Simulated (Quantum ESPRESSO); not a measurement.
## AlGaP2 ([001] superlattice of 2 + 2 monolayers, cell built by hand): band edges, effective masses and transport

Wanted: the gap, valleys, effective masses and constant-relaxation-time transport of AlGaP2 ([001] superlattice of 2 + 2 monolayers, cell built by hand).

Program: Quantum ESPRESSO 7.5. Level of theory: DFT PBEsol, scalar-relativistic, plane waves, GBRV ultrasoft pseudopotentials. Results are calculated unless marked as measured.

The structure was built from a prototype and need not be the compound's stable phase.

## 1. Set-up

The structure is tetragonal, space group P-4m2 (No. 115). Conventional cell: a = 3.859 Å, b = 3.859 Å, c = 10.914 Å, α = 90.00°, β = 90.00°, γ = 90.00°. Nearest to Ga lie 4 P at 2.36 Å. Nearest to P lie 4 Ga at 2.36 Å. Nearest to P lie 2 Al at 2.36 Å and 2 Ga at 2.36 Å. Nearest to Al lie 4 P at 2.36 Å. P has 4 Al at 2.36 Å nearest. Farther neighbours are not listed.

## 2. A first look on a coarse mesh

A coarse mesh with broad smearing shows cheaply whether there is a gap and how far the cell is from rest. The later settings follow from it.

File probe.in:

```
&control
   calculation = 'scf'
   prefix = 'x'
   outdir = './tmp'
   pseudo_dir = './pseudo'
   tprnfor = .true.
   tstress = .true.
   verbosity = 'high'
/
&system
   ibrav = 0
   nat = 8
   ntyp = 3
   ecutwfc = 45.0
   ecutrho = 270.0
   occupations = 'smearing'
   smearing = 'gaussian'
   degauss = 0.01
/
&electrons
   conv_thr = 1.0d-07
   mixing_beta = 0.7
   electron_maxstep = 100
/
ATOMIC_SPECIES
 Ga     69.7230  Ga.upf
 P      30.9738  P.upf
 Al     26.9815  Al.upf
CELL_PARAMETERS angstrom
     3.858682000    0.000000000    0.000000000
     0.000000000    3.858682000    0.000000000
     0.000000000    0.000000000   10.914000000
ATOMIC_POSITIONS crystal
 Ga     0.500000000   0.000000000   0.875000000
 P      0.500000000   0.500000000   0.000000000
 Ga     0.000000000   0.500000000   0.125000000
 P      0.000000000   0.000000000   0.250000000
 Al     0.500000000   0.000000000   0.375000000
 P      0.500000000   0.500000000   0.500000000
 Al     0.000000000   0.500000000   0.625000000
 P      0.000000000   0.000000000   0.750000000
K_POINTS automatic
 6 6 2 0 0 0
```

On the command line:

```console
$ OMP_NUM_THREADS=1 mpirun -n 4 pw.x -nk 4 -in probe.in > probe.out
```

Log:

```text
Program PWSCF v.7.5

     This program is part of the open-source Quantum ESPRESSO suite
     for quantum simulation of materials; please cite
         "P. Giannozzi et al., J. Phys.:Condens. Matter 21 395502 (2009);
         "P. Giannozzi et al., J. Phys.:Condens. Matter 29 465901 (2017);
         "P. Giannozzi et al., J. Chem. Phys. 152 154105 (2020);
     in publications or presentations arising from this work. More details at

     Message from routine setup:
     using ibrav=0 with symmetry is DISCOURAGED, use correct ibrav instead

     G-vector sticks info
     --------------------
     sticks:   dense  smooth     PW     G-vecs:    dense   smooth      PW
     Sum        1137     761    225                81995    44753    7265

     Using Slab Decomposition

     bravais-lattice index     =            0
     lattice parameter (alat)  =       7.2919  a.u.
     unit-cell volume          =    1096.6260 (a.u.)^3
     number of atoms/cell      =            8
     number of atomic types    =            3
     number of electrons       =        64.00
     number of Kohn-Sham states=           38
     kinetic-energy cutoff     =      45.0000  Ry
     charge density cutoff     =     270.0000  Ry
     scf convergence threshold =      1.0E-07
     mixing beta               =       0.7000
     number of iterations used =            8  plain     mixing
     Exchange-correlation= SLA  PW   PSX  PSC
                           (   1   4  10   8   0   0   0)

     celldm(1)=   7.291852  celldm(2)=   0.000000  celldm(3)=   0.000000
     celldm(4)=   0.000000  celldm(5)=   0.000000  celldm(6)=   0.000000

     crystal axes: (cart. coord. in units of alat)
               a(1) = (   1.000000   0.000000   0.000000 )
               a(2) = (   0.000000   1.000000   0.000000 )
               a(3) = (   0.000000   0.000000   2.828427 )

     reciprocal axes: (cart. coord. in units 2 pi/alat)
               b(1) = (  1.000000  0.000000  0.000000 )
               b(2) = (  0.000000  1.000000  0.000000 )
               b(3) = (  0.000000  0.000000  0.353553 )

     PseudoPot. # 1 for Ga read from file:
     ./pseudo/Ga.upf
     Pseudo is Ultrasoft + core correction, Zval = 19.0
     Using radial grid of  871 points,  6 beta functions with:
                l(1) =   0
                l(2) =   0
                l(3) =   1
                l(4) =   1
                l(5) =   2
                l(6) =   2
     Q(r) pseudized with  8 coefficients,  rinner =    1.250   1.250   1.250
                                                       1.250   1.250

     PseudoPot. # 2 for P  read from file:
     ./pseudo/P.upf
     Pseudo is Ultrasoft + core correction, Zval =  5.0
     Using radial grid of  903 points,  6 beta functions with:
                l(1) =   0
                l(2) =   0
                l(3) =   1
                l(4) =   1
                l(5) =   2
                l(6) =   2
     Q(r) pseudized with  8 coefficients,  rinner =    1.300   1.300   1.300
                                                       1.300   1.300

     PseudoPot. # 3 for Al read from file:
     ./pseudo/Al.upf
     Pseudo is Ultrasoft + core correction, Zval =  3.0
     Using radial grid of  893 points,  3 beta functions with:
                l(1) =   0
                l(2) =   1
                l(3) =   2
     Q(r) pseudized with  8 coefficients,  rinner =    0.900   0.900   0.900
                                                       0.900   0.900

     atomic species   valence    mass     pseudopotential
     Ga               19.00    69.72300     Ga( 1.00)
     P                 5.00    30.97380     P ( 1.00)
     Al                3.00    26.98150     Al( 1.00)

      8 Sym. Ops. (no inversion) found

                                    s                        frac. trans.

      isym =  1     identity

 cryst.   s( 1) = (     1          0          0      )
                  (     0          1          0      )
                  (     0          0          1      )

 cart.    s( 1) = (  1.0000000  0.0000000  0.0000000 )
                  (  0.0000000  1.0000000  0.0000000 )
                  (  0.0000000  0.0000000  1.0000000 )

      isym =  2     180 deg rotation - cart. axis [0,0,1]

 cryst.   s( 2) = (    -1          0          0      )
                  (     0         -1          0      )
                  (     0          0          1      )

 cart.    s( 2) = ( -1.0000000  0.0000000  0.0000000 )
                  (  0.0000000 -1.0000000  0.0000000 )
                  (  0.0000000  0.0000000  1.0000000 )

      isym =  3     180 deg rotation - cart. axis [1,1,0]

 cryst.   s( 3) = (     0          1          0      )
                  (     1          0          0      )
                  (     0          0         -1      )

 cart.    s( 3) = (  0.0000000  1.0000000  0.0000000 )
                  (  1.0000000  0.0000000  0.0000000 )
                  (  0.0000000  0.0000000 -1.0000000 )

      isym =  4     180 deg rotation - cart. axis [1,-1,0]

 cryst.   s( 4) = (     0         -1          0      )
                  (    -1          0          0      )
                  (     0          0         -1      )

 cart.    s( 4) = (  0.0000000 -1.0000000  0.0000000 )
                  ( -1.0000000  0.0000000  0.0000000 )
                  (  0.0000000  0.0000000 -1.0000000 )

      isym =  5     inv. 180 deg rotation - cart. axis [0,1,0]

 cryst.   s( 5) = (     1          0          0      )
[...]
cart.    s( 5) = (  1.0000000  0.0000000  0.0000000 )
[...]
isym =  6     inv. 180 deg rotation - cart. axis [1,0,0]

 cryst.   s( 6) = (    -1          0          0      )
[...]
cart.    s( 6) = ( -1.0000000  0.0000000  0.0000000 )
[...]
isym =  7     inv.  90 deg rotation - cart. axis [0,0,-1]

 cryst.   s( 7) = (     0          1          0      )
                  (    -1          0          0      )
                  (     0          0         -1      )

 cart.    s( 7) = (  0.0000000 -1.0000000  0.0000000 )
                  (  1.0000000  0.0000000  0.0000000 )
                  (  0.0000000  0.0000000 -1.0000000 )

      isym =  8     inv.  90 deg rotation - cart. axis [0,0,1]

 cryst.   s( 8) = (     0         -1          0      )
                  (     1          0          0      )
                  (     0          0         -1      )

 cart.    s( 8) = (  0.0000000  1.0000000  0.0000000 )
                  ( -1.0000000  0.0000000  0.0000000 )
                  (  0.0000000  0.0000000 -1.0000000 )

   Cartesian axes

[...]
occupation numbers
[...]
k = 0.1667 0.3333 0.0000 (  5601 PWs)   bands (ev):

[...]
occupation numbers
[...]
k = 0.1667 0.3333-0.1768 (  5602 PWs)   bands (ev):

[...]
occupation numbers
[...]
k = 0.1667-0.5000 0.0000 (  5588 PWs)   bands (ev):

[...]
occupation numbers
[...]
k = 0.1667-0.5000-0.1768 (  5604 PWs)   bands (ev):

[...]
occupation numbers
[...]
k = 0.3333 0.3333 0.0000 (  5571 PWs)   bands (ev):

[...]
occupation numbers
[...]
k = 0.3333 0.3333-0.1768 (  5592 PWs)   bands (ev):

[...]
occupation numbers
[...]
k = 0.3333-0.5000 0.0000 (  5592 PWs)   bands (ev):

[...]
occupation numbers
[...]
k = 0.3333-0.5000-0.1768 (  5600 PWs)   bands (ev):

[...]
occupation numbers
[...]
0.0000   0.0000   0.0000   0.0000   0.0000   0.0000

          k =-0.5000-0.5000 0.0000 (  5544 PWs)   bands (ev):

[...]
7.7162   7.7599   8.2926   8.2926  10.6736  10.7462

     occupation numbers
[...]
0.0000   0.0000   0.0000   0.0000   0.0000   0.0000

          k =-0.5000-0.5000-0.1768 (  5600 PWs)   bands (ev):

   -87.3498 -87.3497 -87.3496 -87.3496 -87.3470 -87.3469  -8.0951  -8.0298
    -8.0067  -7.9352  -7.9240  -7.9240  -7.9104  -7.9104  -7.8754  -7.8754
    -3.1230  -3.0279  -3.0092  -2.9351  -0.1820  -0.1820   0.8665   0.8665
     3.2887   3.2887   3.3786   3.3786   3.3844   3.4312   3.4558   3.4935
     8.5487   8.8277   8.9178   9.1912   9.1912   9.2035

     occupation numbers
     1.0000   1.0000   1.0000   1.0000   1.0000   1.0000   1.0000   1.0000
     1.0000   1.0000   1.0000   1.0000   1.0000   1.0000   1.0000   1.0000
     1.0000   1.0000   1.0000   1.0000   1.0000   1.0000   1.0000   1.0000
     1.0000   1.0000   1.0000   1.0000   1.0000   1.0000   1.0000   1.0000
     0.0000   0.0000   0.0000   0.0000   0.0000   0.0000

     the Fermi energy is     6.9524 ev

!    total energy              =    -905.51477471 Ry
     estimated scf accuracy    <       0.00000004 Ry
     smearing contrib. (-TS)   =      -0.00000000 Ry
     internal energy E=F+TS    =    -905.51477471 Ry

     The total energy is F=E-TS. E is the sum of the following terms:
     one-electron contribution =   -1049.67190617 Ry
     hartree contribution      =     547.09729423 Ry
     xc contribution           =    -128.08507691 Ry
     ewald contribution        =    -274.85508585 Ry

     convergence has been achieved in  14 iterations

     Forces acting on atoms (cartesian axes, Ry/au):

     atom    1 type  1   force =     0.00000000    0.00000000    0.00233006
     atom    2 type  2   force =     0.00000000    0.00000000    0.00000000
     atom    3 type  1   force =     0.00000000    0.00000000   -0.00233006
     atom    4 type  2   force =     0.00000000    0.00000000   -0.00108647
     atom    5 type  3   force =     0.00000000    0.00000000   -0.00149221
     atom    6 type  2   force =     0.00000000    0.00000000    0.00000000
     atom    7 type  3   force =     0.00000000    0.00000000    0.00149221
     atom    8 type  2   force =     0.00000000    0.00000000    0.00108647
     The non-local contrib.  to forces
     atom    1 type  1   force =     0.00000000    0.00000000   -0.02915295
     atom    2 type  2   force =     0.00000000    0.00000000    0.00000000
     atom    3 type  1   force =     0.00000000    0.00000000    0.02915295
     atom    4 type  2   force =     0.00000000    0.00000000   -0.05705821
     atom    5 type  3   force =     0.00000000    0.00000000    0.00534058
     atom    6 type  2   force =     0.00000000    0.00000000    0.00000000
     atom    7 type  3   force =     0.00000000    0.00000000   -0.00534058
     atom    8 type  2   force =     0.00000000    0.00000000    0.05705821
     The ionic contribution  to forces
[...]
The local contribution  to forces
[...]
The core correction contribution to forces
[...]
The Hubbard contrib.    to forces
[...]
The SCF correction term to forces
     atom    1 type  1   force =    -0.00000000    0.00000000    0.00108520
     atom    2 type  2   force =    -0.00000000   -0.00000000    0.00000000
     atom    3 type  1   force =     0.00000000    0.00000000   -0.00108520
     atom    4 type  2   force =    -0.00000000    0.00000000   -0.00000413
     atom    5 type  3   force =     0.00000000    0.00000000    0.00002221
     atom    6 type  2   force =     0.00000000   -0.00000000    0.00000000
     atom    7 type  3   force =    -0.00000000   -0.00000000   -0.00002221
     atom    8 type  2   force =     0.00000000    0.00000000    0.00000413

     Total force =     0.004204     Total SCF correction =     0.001535
     SCF correction compared to forces is large: reduce conv_thr to get better values

     Computing stress (Cartesian axis) and pressure

          total   stress  (Ry/bohr**3)                   (kbar)     P=       -3.37
  -0.00001903   0.00000000   0.00000000           -2.80        0.00        0.00
   0.00000000  -0.00001903   0.00000000            0.00       -2.80        0.00
   0.00000000   0.00000000  -0.00003071            0.00        0.00       -4.52

     kinetic stress (kbar)   6163.39      0.00      0.00
                                0.00   6163.39      0.00
                                0.00      0.00   6159.70

     local   stress (kbar) -39819.58     -0.00     -0.00
                               -0.00 -39819.58      0.00
                               -0.00      0.00  25143.35

     nonloc. stress (kbar)   4289.74      0.00      0.00
                                0.00   4289.74      0.00
                                0.00      0.00   4287.85

     hartree stress (kbar)  35205.67      0.00     -0.00
                                0.00  35205.67     -0.00
                               -0.00     -0.00   2978.13

     exc-cor stress (kbar)   -322.14      0.00     -0.00
                                0.00   -322.14     -0.00
                               -0.00     -0.00   -322.16

     corecor stress (kbar)  -4140.42     -0.00     -0.00
                               -0.00  -4140.42      0.00
                               -0.00      0.00  -4140.29

     ewald   stress (kbar)  -1379.44     -0.00     -0.00
                               -0.00  -1379.44     -0.00
                               -0.00     -0.00 -34111.10

     hubbard stress (kbar)      0.00      0.00      0.00
                                0.00      0.00      0.00
                                0.00      0.00      0.00

     DFT-D   stress (kbar)      0.00      0.00      0.00
[...]
XDM     stress (kbar)      0.00      0.00      0.00
[...]
dft-nl  stress (kbar)      0.00      0.00      0.00
                                0.00      0.00      0.00
                                0.00      0.00      0.00

     TS-vdW  stress (kbar)      0.00      0.00      0.00
                                0.00      0.00      0.00
                                0.00      0.00      0.00

     MDB     stress (kbar)      0.00      0.00      0.00
                                0.00      0.00      0.00
                                0.00      0.00      0.00

     3D-RISM stress (kbar)      0.00      0.00      0.00
                                0.00      0.00      0.00
                                0.00      0.00      0.00

     Writing all to output data dir ./tmp/x.save/ :
     XML data file, charge density, pseudopotentials, collected wavefunctions

   JOB DONE.
```

Elapsed: 30 s, on 4 MPI ranks of Arm Neoverse V2, shared host; peak memory 0.19 GiB.

A gap read on the k-mesh alone can miss the band edges.

Numbers from this step:

```
free energy                  : -12320.1561 eV
energy per atom              : -1540.0195 eV
volume per atom              : 20.31 Å³
pressure                     : -0.3373 GPa
gap on the ground-state mesh : 1.419 eV
```

Force by atom:

```
atom  x (eV/Å)  y (eV/Å)  z (eV/Å)    size
 Ga1    0.0000    0.0000    0.0599  0.0599
  P2    0.0000    0.0000    0.0000  0.0000
 Ga3    0.0000    0.0000   -0.0599  0.0599
  P4    0.0000    0.0000   -0.0279  0.0279
 Al5    0.0000    0.0000   -0.0384  0.0384
  P6    0.0000    0.0000    0.0000  0.0000
 Al7    0.0000    0.0000    0.0384  0.0384
  P8    0.0000    0.0000    0.0279  0.0279
```

The cell starts near rest (-0.3 GPa), and the mesh shows a gap of 1.42 eV.

(Continued in part 2 of 7.)

[Launcher and loader lines and one remark on files are left out of these logs.]

[Logs are printed without paths, hosts, clocks, repeated set-up lines and the standing remarks that a program may print on its own settings, such as how far it seeks lower states.]

[Hosts, paths, dates, database ids (printed as entryN), source tags and the programs' standing remarks are cut or masked in the printed files.]
